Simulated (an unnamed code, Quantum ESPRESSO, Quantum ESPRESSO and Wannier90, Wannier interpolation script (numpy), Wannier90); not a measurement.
# Berry curvature and Hall response of 2H MoI2 monolayer

How large a transverse current does the Berry curvature of 2H MoI2 monolayer drive, and how does it follow the filling?

Method: PBE with U = 1 eV on Mo, plane waves, spinors with spin–orbit coupling; Wannier interpolation, in Quantum ESPRESSO and Wannier90.

This is a report of a sequence of runs, with most program output left out.

### Step 1. The structure

The cell holds 3 atoms: 1 Mo and 2 I. Its edges and angles: a = 3.733 Å, b = 3.733 Å, c = 16.790 Å, α = 90.0°, β = 90.0°, γ = 120.0°. own sheet built from covalent radii, 13 A of vacuum; start for a relaxation. Vacuum lies along c.

 

### Step 2. Coarse relaxation

The built sheet is only a guess, so atoms and in-plane cell are relaxed first, cheaply: no spin–orbit coupling and a coarse mesh. The height of the cell is held.

input.yaml reads:

```yaml
crystal:
  lattice:
    - [3.73282, 0.0, 0.0]
    - [-1.86641, 3.232717, 0.0]
    - [0.0, 0.0, 16.79]
  atoms:
    - { symbol: Mo, position: [0.0, 0.0, 0.5], spin: 2.0 }
    - { symbol: I, position: [0.33333333, 0.66666667, 0.6130103] }
    - { symbol: I, position: [0.33333333, 0.66666667, 0.3869897] }
magnetization:
  spin_polarized: true
kpoints:
  mp_grid: { grid: [5, 5, 1] }
scf:
  occupations: { method: fermi_dirac, width: 0.05 }
  max_iter: 100
hamiltonian:
  xc: pbe
  hubbard: { sites: [{ species: Mo, l: d, u_eff: 1.0 }] }
relax:
  adjacent_minimum: "off"
  f_tol: 0.05
  max_steps: 40
  cell: { fix: [c, alpha, beta] }
```

Launch:

```console
$ dft run input.yaml --threads 4 --pin off --max-ram 10240MiB --backend cpu --events-out ev --progress --plain --runs-dir out
```

Wall time 12 s (4 threads of Arm Neoverse V1, shared host); peak memory 0.55 GiB; 44 s of CPU time.

Relaxation path:

| step | energy less that of the first step (eV) | largest force component (eV/Å) | pressure (GPa) | volume (Å³) |
| --- | --- | --- | --- | --- |
| 1 | 0.0000 | 0.4725 | 0.03 | 202.61 |
| 2 | -0.0323 | 0.6830 | 0.83 | 218.49 |
| 3 | -0.0831 | 0.0313 | 0.07 | 214.03 |
| 4 | -0.0842 | 0.0019 | 0.04 | 215.46 |
| 5 | -0.0843 | 0.0031 | 0.01 | 216.04 |
| 6* | -0.0850 | 0.0030 | 0.01 | 216.04 |

Relaxation steps marked * repeat the geometry before them on a plane-wave basis chosen anew for their cell, so energy and pressure can jump there.

Forces are held to the 12 operations that the run works with; a distortion that breaks them can't arise in this run.

| cell as run | before | after | change |
| --- | --- | --- | --- |
| a (Å) | 3.733 | 3.855 | +3.3 % |
| b (Å) | 3.733 | 3.855 | +3.3 % |

The atoms that moved most (Å, along periodic axes as changes of fractional coordinates times the final cell, across vacuum about the mean position):

| atom | dx | dy | dz | length |
| --- | --- | --- | --- | --- |
| I2 | 0.000 | 0.000 | -0.111 | 0.111 |
| I3 | 0.000 | 0.000 | 0.111 | 0.111 |

The relaxed structure:

```
Mo I
1.0
     3.85456    0.00000    0.00000
    -1.92728    3.33814    0.00000
     0.00000    0.00000   16.79000
Mo I
1 2
Direct
  0.00000 0.00000 0.50000
  0.33333 0.66667 0.60640
  0.33333 0.66667 0.39360
```

### Step 3. Relaxation

A finer mesh and a tighter force limit finish the relaxation; a new start also renews the basis for the changed cell.

input.yaml, the sections that differ from step 2:

```yaml
crystal:
  lattice:
    - [3.854556191, 0.0, 0.0]
    - [-1.9272780955, 3.3381435817, 0.0]
    - [0.0, 0.0, 16.79]
  atoms:
    - { symbol: Mo, position: [0.0, 0.0, 0.5], spin: 2.0 }
    - { symbol: I, position: [0.3333333333, 0.6666666667, 0.606398599] }
    - { symbol: I, position: [0.3333333333, 0.6666666667, 0.393601401] }
kpoints:
  mp_grid: { grid: [7, 7, 1] }
relax:
  adjacent_minimum: "off"
  f_tol: 0.01
  max_steps: 60
  cell: { fix: [c, alpha, beta] }
# magnetization, scf, hamiltonian: as in step 2
```

Wall time 7 s (4 threads); peak memory 0.58 GiB.

Little changed from the start: no atom moved by 0.005 Å and no cell edge by 0.1 %.

The relaxations use PAW potentials, the runs below norm-conserving ones.

### Step 4. Self-consistent run

Without spin–orbit coupling the anomalous Hall conductivity of a collinear magnet vanishes, so the run uses two-component states. It also sets the energy scale for the windows of the Wannier step. With the coupling on, the direction of the moments lowers the symmetry and decides which components may be finite.

Starting order: parallel moments, majority spin along (0.00, 0.00, 1.00).

scf.in reads:

```
&control
  calculation = 'scf', prefix = 'w', outdir = './tmp', pseudo_dir = './pseudo'
/
&system
  ibrav = 0, nat = 3, ntyp = 2
  ecutwfc = 68
  occupations = 'smearing', smearing = 'mv', degauss = 0.009996
  nbnd = 39
  noncolin = .true., lspinorb = .true.
  starting_magnetization(1) = 0.214, angle1(1) = 0.0000, angle2(1) = 0.0000
/
&electrons
  conv_thr = 1e-09, mixing_beta = 0.4, mixing_mode = 'plain', electron_maxstep = 100
/
CELL_PARAMETERS angstrom
 3.85455619 0.00000000 0.00000000
 -1.92727810 3.33814358 0.00000000
 0.00000000 0.00000000 16.79000000
ATOMIC_SPECIES
 Mo 1.0 Mo.upf
 I 1.0 I.upf
ATOMIC_POSITIONS crystal
 Mo 0.00000000 -0.00000000 0.50000000
 I 0.33333333 0.66666667 0.60639860
 I 0.33333333 0.66666667 0.39360140
K_POINTS automatic
 4 4 1 0 0 0
HUBBARD ortho-atomic
 U Mo-4d 1.0
```

Launch:

```console
$ OMP_NUM_THREADS=1 mpirun -n 4 pw.x -nk 4 -in scf.in > scf.out
```

Read from the output:

* Fermi energy: 1.621 eV
* magnetization: 0, 0, 2 μB
* absolute magnetization: 2.07 μB

Spin moment in the sphere by atom:

| atom | x (μB) | y (μB) | z (μB) | size |
| --- | --- | --- | --- | --- |
| Mo1 | 0.00 | 0.00 | 1.65 | 1.65 |
| I2 | 0.00 | 0.00 | 0.01 | 0.01 |
| I3 | 0.00 | 0.00 | 0.01 | 0.01 |

The run ends ferromagnetic, in the typed pattern.

### Step 5. Reference path

A path that lies mostly off the mesh serves as the test of the interpolation.

bands.in reads:

```
&control
  calculation = 'bands', prefix = 'w', outdir = './tmp', pseudo_dir = './pseudo', verbosity = 'low'
/
&system
  ibrav = 0, nat = 3, ntyp = 2
  ecutwfc = 68
  occupations = 'smearing', smearing = 'mv', degauss = 0.009996
  nbnd = 39
  noncolin = .true., lspinorb = .true.
  starting_magnetization(1) = 0.214, angle1(1) = 0.0000, angle2(1) = 0.0000
/
&electrons
  conv_thr = 1e-09, mixing_beta = 0.4, mixing_mode = 'plain', electron_maxstep = 100, diago_full_acc = .true.
/
CELL_PARAMETERS angstrom
 3.85455619 0.00000000 0.00000000
 -1.92727810 3.33814358 0.00000000
 0.00000000 0.00000000 16.79000000
ATOMIC_SPECIES
 Mo 1.0 Mo.upf
 I 1.0 I.upf
ATOMIC_POSITIONS crystal
 Mo 0.00000000 -0.00000000 0.50000000
 I 0.33333333 0.66666667 0.60639860
 I 0.33333333 0.66666667 0.39360140
K_POINTS crystal_b
4
 0.00000000 0.00000000 0.00000000 10
 0.50000000 0.00000000 0.00000000 10
 0.33333333 0.33333333 0.00000000 10
 0.00000000 0.00000000 0.00000000 10
HUBBARD ortho-atomic
 U Mo-4d 1.0
```

Launch:

```console
$ OMP_NUM_THREADS=1 mpirun -n 4 pw.x -nk 4 -in bands.in > bands.out
```

### Step 6. Non-self-consistent run

This interface needs every point of a uniform mesh, without symmetry, and many empty states for the outer window.

nscf.in reads:

```
&control
  calculation = 'nscf', prefix = 'w', outdir = './tmp', pseudo_dir = './pseudo', verbosity = 'low'
/
&system
  ibrav = 0, nat = 3, ntyp = 2
  ecutwfc = 68
  occupations = 'smearing', smearing = 'mv', degauss = 0.009996
  nbnd = 102
  noncolin = .true., lspinorb = .true.
  starting_magnetization(1) = 0.214, angle1(1) = 0.0000, angle2(1) = 0.0000
  nosym = .true., noinv = .true.
/
&electrons
  conv_thr = 1e-09, mixing_beta = 0.4, mixing_mode = 'plain', electron_maxstep = 100, diago_full_acc = .true.
/
CELL_PARAMETERS angstrom
 3.85455619 0.00000000 0.00000000
 -1.92727810 3.33814358 0.00000000
 0.00000000 0.00000000 16.79000000
ATOMIC_SPECIES
 Mo 1.0 Mo.upf
 I 1.0 I.upf
ATOMIC_POSITIONS crystal
 Mo 0.00000000 -0.00000000 0.50000000
 I 0.33333333 0.66666667 0.60639860
 I 0.33333333 0.66666667 0.39360140
K_POINTS crystal
16
 0.0000000000 0.0000000000 0.0000000000 0.06250000
 0.0000000000 0.2500000000 0.0000000000 0.06250000
 0.0000000000 0.5000000000 0.0000000000 0.06250000
 ... (the rest of the uniform mesh)
HUBBARD ortho-atomic
 U Mo-4d 1.0
```

Launch:

```console
$ OMP_NUM_THREADS=1 mpirun -n 4 pw.x -nk 4 -in nscf.in > nscf.out
```

### Step 7. Overlaps, projections and spin matrices

Overlaps between neighbouring points give spreads and the position operator; the spin matrices serve the spin current.

pw2wan.in reads:

```
&inputpp
  outdir = './tmp', prefix = 'w', seedname = 'w'
  write_mmn = .true., write_amn = .true., write_spn = .true., spn_formatted = .true.
/
```

Launch:

```console
$ OMP_NUM_THREADS=1 mpirun -n 4 pw2wannier90.x -in pw2wan.in > pw2wannier90.out
```

### Step 8. Wannier90

The subspace is chosen for smoothness across the zone with the frozen states kept; with no localisation steps the functions are the projections of the trial orbitals on that subspace.

w.win reads:

```
num_wann = 28
num_bands = 94
exclude_bands = 1-8
dis_win_max = 17.84
dis_froz_max = 3.88
dis_num_iter = 100
dis_conv_tol = 1e-7
dis_mix_ratio = 0.8
num_iter = 0
conv_tol = 1e-6
conv_window = 4
num_print_cycles = 50
guiding_centres = true
spinors = true
spn_formatted = true
write_u_matrices = true
begin projections
f=0.000000,-0.000000,0.500000:s;d
f=0.333333,0.666667,0.606399:s;p
f=0.333333,0.666667,0.393601:s;p
end projections
begin unit_cell_cart
ang
 3.85455619 0.00000000 0.00000000
 -1.92727810 3.33814358 0.00000000
 0.00000000 0.00000000 16.79000000
end unit_cell_cart
begin atoms_frac
Mo 0.00000000 -0.00000000 0.50000000
I 0.33333333 0.66666667 0.60639860
I 0.33333333 0.66666667 0.39360140
end atoms_frac
mp_grid = 4 4 1
begin kpoints
 0.0000000000 0.0000000000 0.0000000000
 0.0000000000 0.2500000000 0.0000000000
 0.0000000000 0.5000000000 0.0000000000
 ... (the rest of the uniform mesh)
end kpoints
```

Launch:

```console
$ OMP_NUM_THREADS=1 mpirun -n 4 wannier90.x w > wannier90.out
```

Numbers from this step:

| Quantity | Value |
| --- | --- |
| gauge-invariant spread | 40.55 Å² |
| diagonal spread | 0.07670 Å² |
| off-diagonal spread | 12.48 Å² |
| total spread | 53.11 Å² |

### Step 9. Check of the interpolation

Before any sum the model is held against the path.

w.win reads:

```
(the same file with)
geninterp = true
```

Launch:

```console
$ OMP_NUM_THREADS=1 postw90.x w > geninterp.out
```

Wannier model against the run's bands. Electronic bands along the path, in eV, zero at the Fermi level; # counts the bands kept:

| point | #13 | #14 | #15 | #16 | #17 | #18 | #19 | #20 |
| --- | --- | --- | --- | --- | --- | --- | --- | --- |
| Γ | -1.86 | -0.63 | -0.27 | -0.09 | 0.09 | 0.31 | 0.64 | 0.94 |
| halfway | -2.30 | -0.81 | -0.61 | -0.52 | 0.20 | 0.73 | 0.94 | 0.94 |
| M | -2.29 | -0.98 | -0.82 | -0.59 | 0.95 | 1.08 | 1.29 | 1.49 |
| halfway | -2.05 | -0.93 | -0.53 | -0.40 | 0.78 | 0.93 | 1.17 | 1.51 |
| K | -1.73 | -1.25 | -0.10 | 0.09 | 0.35 | 0.69 | 1.29 | 1.35 |
| halfway | -2.33 | -0.79 | -0.67 | -0.53 | 0.19 | 0.85 | 0.88 | 0.89 |
| Γ | -1.86 | -0.63 | -0.27 | -0.09 | 0.09 | 0.31 | 0.64 | 0.94 |

The same for DFT:

| point | #13 | #14 | #15 | #16 | #17 | #18 | #19 | #20 |
| --- | --- | --- | --- | --- | --- | --- | --- | --- |
| Γ | -1.86 | -0.63 | -0.27 | -0.09 | 0.09 | 0.31 | 0.64 | 0.94 |
| M | -2.29 | -0.98 | -0.82 | -0.59 | 0.95 | 1.08 | 1.29 | 1.49 |
| K | -1.77 | -1.26 | -0.04 | 0.01 | 0.32 | 0.63 | 1.28 | 1.29 |
| Γ | -1.86 | -0.63 | -0.27 | -0.09 | 0.09 | 0.31 | 0.64 | 0.94 |

Numbers from this step:

```
miss along the path near the Fermi energy, r.m.s.  : 0.027 eV
miss along the path near the Fermi energy, largest : 0.0892 eV
```

### Step 10. Hall conductivity by postw90

postw90 sums the same curvature point by point at zero temperature, here on a coarse mesh as a check of size and sign.

w.win reads:

```
(the same file with)
berry = true
berry_task = ahc
berry_kmesh = 48 48 1
berry_curv_adpt_kmesh = 5
berry_curv_adpt_kmesh_thresh = 50
fermi_energy_min = 0.6376
fermi_energy_max = 2.6376
fermi_energy_step = 0.1
```

Launch:

```console
$ OMP_NUM_THREADS=1 mpirun -n 4 postw90.x w > ahc.out
```

T = 0 K, mesh [48, 48, 1]. Anomalous Hall conductivity, xy against shift of the Fermi energy, zero at the Fermi energy typed for the model:

| shift of the Fermi energy (eV) | anomalous Hall conductivity, xy (e²/h) |
| --- | --- |
| -1.000 | 0.057 |
| -0.900 | 0.009 |
| -0.800 | 0.046 |
| -0.700 | 0.53 |
| -0.600 | -0.338 |
| -0.500 | -0.217 |
| -0.400 | -0.21 |
| -0.300 | -0.306 |
| -0.200 | -0.312 |
| -0.100 | -0.297 |
| 0.000 | -0.669 |
| 0.100 | -1.06 |
| 0.200 | -1.17 |
| 0.300 | -1.15 |
| 0.400 | -0.797 |
| 0.500 | -0.657 |
| 0.600 | -0.443 |
| 0.700 | -0.693 |
| 0.800 | -0.212 |
| 0.900 | -0.252 |
| 1.000 | 0.012 |

The scan is centred on the Fermi energy typed for the model. At zero temperature and on this coarse mesh it is a rough check.

### Step 11. Berry-phase sums

The Berry curvature peaks sharply where spin–orbit coupling splits states near the Fermi energy, so the sum is repeated on finer meshes, and a temperature smooths the occupation step.

A script takes Wannier90's subspace and gauge as they are, with no iterations of its own, and reads the exact spin matrices. Pairs of states closer than 0.02 eV are damped in the spin and orbital sums (the key broadening serves the optics alone). Meshes are rounded to multiples of the Wannier mesh, and the results are averaged over the point group, which imposes its zeros and equalities. The cell holds 16.8 Å along the normal, vacuum included. Logs give S/cm of that cell; tables and results give the sheet's conductance, and components with a current or field along the normal have no meaning. The axis is that of the majority spin, which the programs print as a positive magnetization.

berry.in reads:

```
seed = w
model = wannier90
reduce_mesh = true
fermi_energy = 1.63760
temperature = 300
threads = 4
moments = 0.000 -0.000 1.646  -0.000 0.000 0.010  0.000 -0.000 0.010
meshes = 48 48 1  104 104 1  156 156 1
outer_window = -13.54 17.84
frozen_window = -13.54 3.88
broadening = 0.05
plane = -0.5 -0.5 -0.0  1 0 0  0 1 0
plane_points = 61
```

Launch:

```console
$ python berry.py berry.in
```

Run time: 6.3 s. Hardware: 4 threads; peak memory 0.14 GiB; 17 s of CPU time.

The coarse mesh showed a gap, so the Fermi energy was left as typed; on the dense mesh the bands cross it and the electron count is off, so these sums are not taken as properties.

This step gave:

```
least singular value of the projections            : 0.2521
miss along the path near the Fermi energy, r.m.s.  : 0.027 eV
miss along the path near the Fermi energy, largest : 0.0892 eV
```

### Step 12. Spin Hall conductivity by postw90

postw90 gives one component by its own formula, as a check of size and sign.

w.win reads:

```
(the same file with)
berry = true
berry_task = shc
shc_method = qiao
berry_kmesh = 48 48 1
shc_alpha = 1
shc_beta = 2
shc_gamma = 3
kubo_adpt_smr = false
kubo_smr_fixed_en_width = 0.02
fermi_energy_min = 0.6376
fermi_energy_max = 2.6376
fermi_energy_step = 0.1
```

Launch:

```console
$ OMP_NUM_THREADS=1 mpirun -n 4 postw90.x w > shc.out
```

T = 0 K, mesh [48, 48, 1]. Table of spin Hall conductivity, z:xy by shift of the Fermi energy, zero at the Fermi energy typed for the model:

| shift of the Fermi energy (eV) | spin Hall conductivity, z:xy ((hbar/e) e²/h) |
| --- | --- |
| -1.000 | -0.021 |
| -0.900 | -0.029 |
| -0.800 | -0.091 |
| -0.700 | -0.386 |
| -0.600 | 0.104 |
| -0.500 | 0.046 |
| -0.400 | 0.015 |
| -0.300 | 0.042 |
| -0.200 | 0.012 |
| -0.100 | -0.042 |
| 0.000 | 0.046 |
| 0.100 | 0.05 |
| 0.200 | 0.12 |
| 0.300 | 0.18 |
| 0.400 | 0.156 |
| 0.500 | 0.081 |
| 0.600 | -0.06 |
| 0.700 | 0.108 |
| 0.800 | 0.491 |
| 0.900 | 0.662 |
| 1.000 | 1.03 |

The scan is centred on the Fermi energy typed for the model. At zero temperature and on this coarse mesh it is a rough check.

### Step 13. Outcome

```
Hall conductivities : none obtained
```

No Hall value is taken from this chain: the electron count at the typed Fermi energy is off, as told above.

[Logs and program files are shortened in this print: banners, set-up blocks, solver, clock and traceback lines can be left out without a mark of their own.]

[Logs are printed without paths, hosts, clocks, repeated set-up lines and the standing remarks that a program may print on its own settings, such as how far it seeks lower states.]

[Hosts, paths, dates, database ids (printed as entryN), source tags and the programs' standing remarks are cut or masked in the printed files.]

[Where a cell is said to come from a database of computed structures, the database is the Materials Project.]

[Lattice constants of own cells that a recipe calls measured were typed without a cited source.]

[This study's Quantum ESPRESSO runs used version 7.5.]
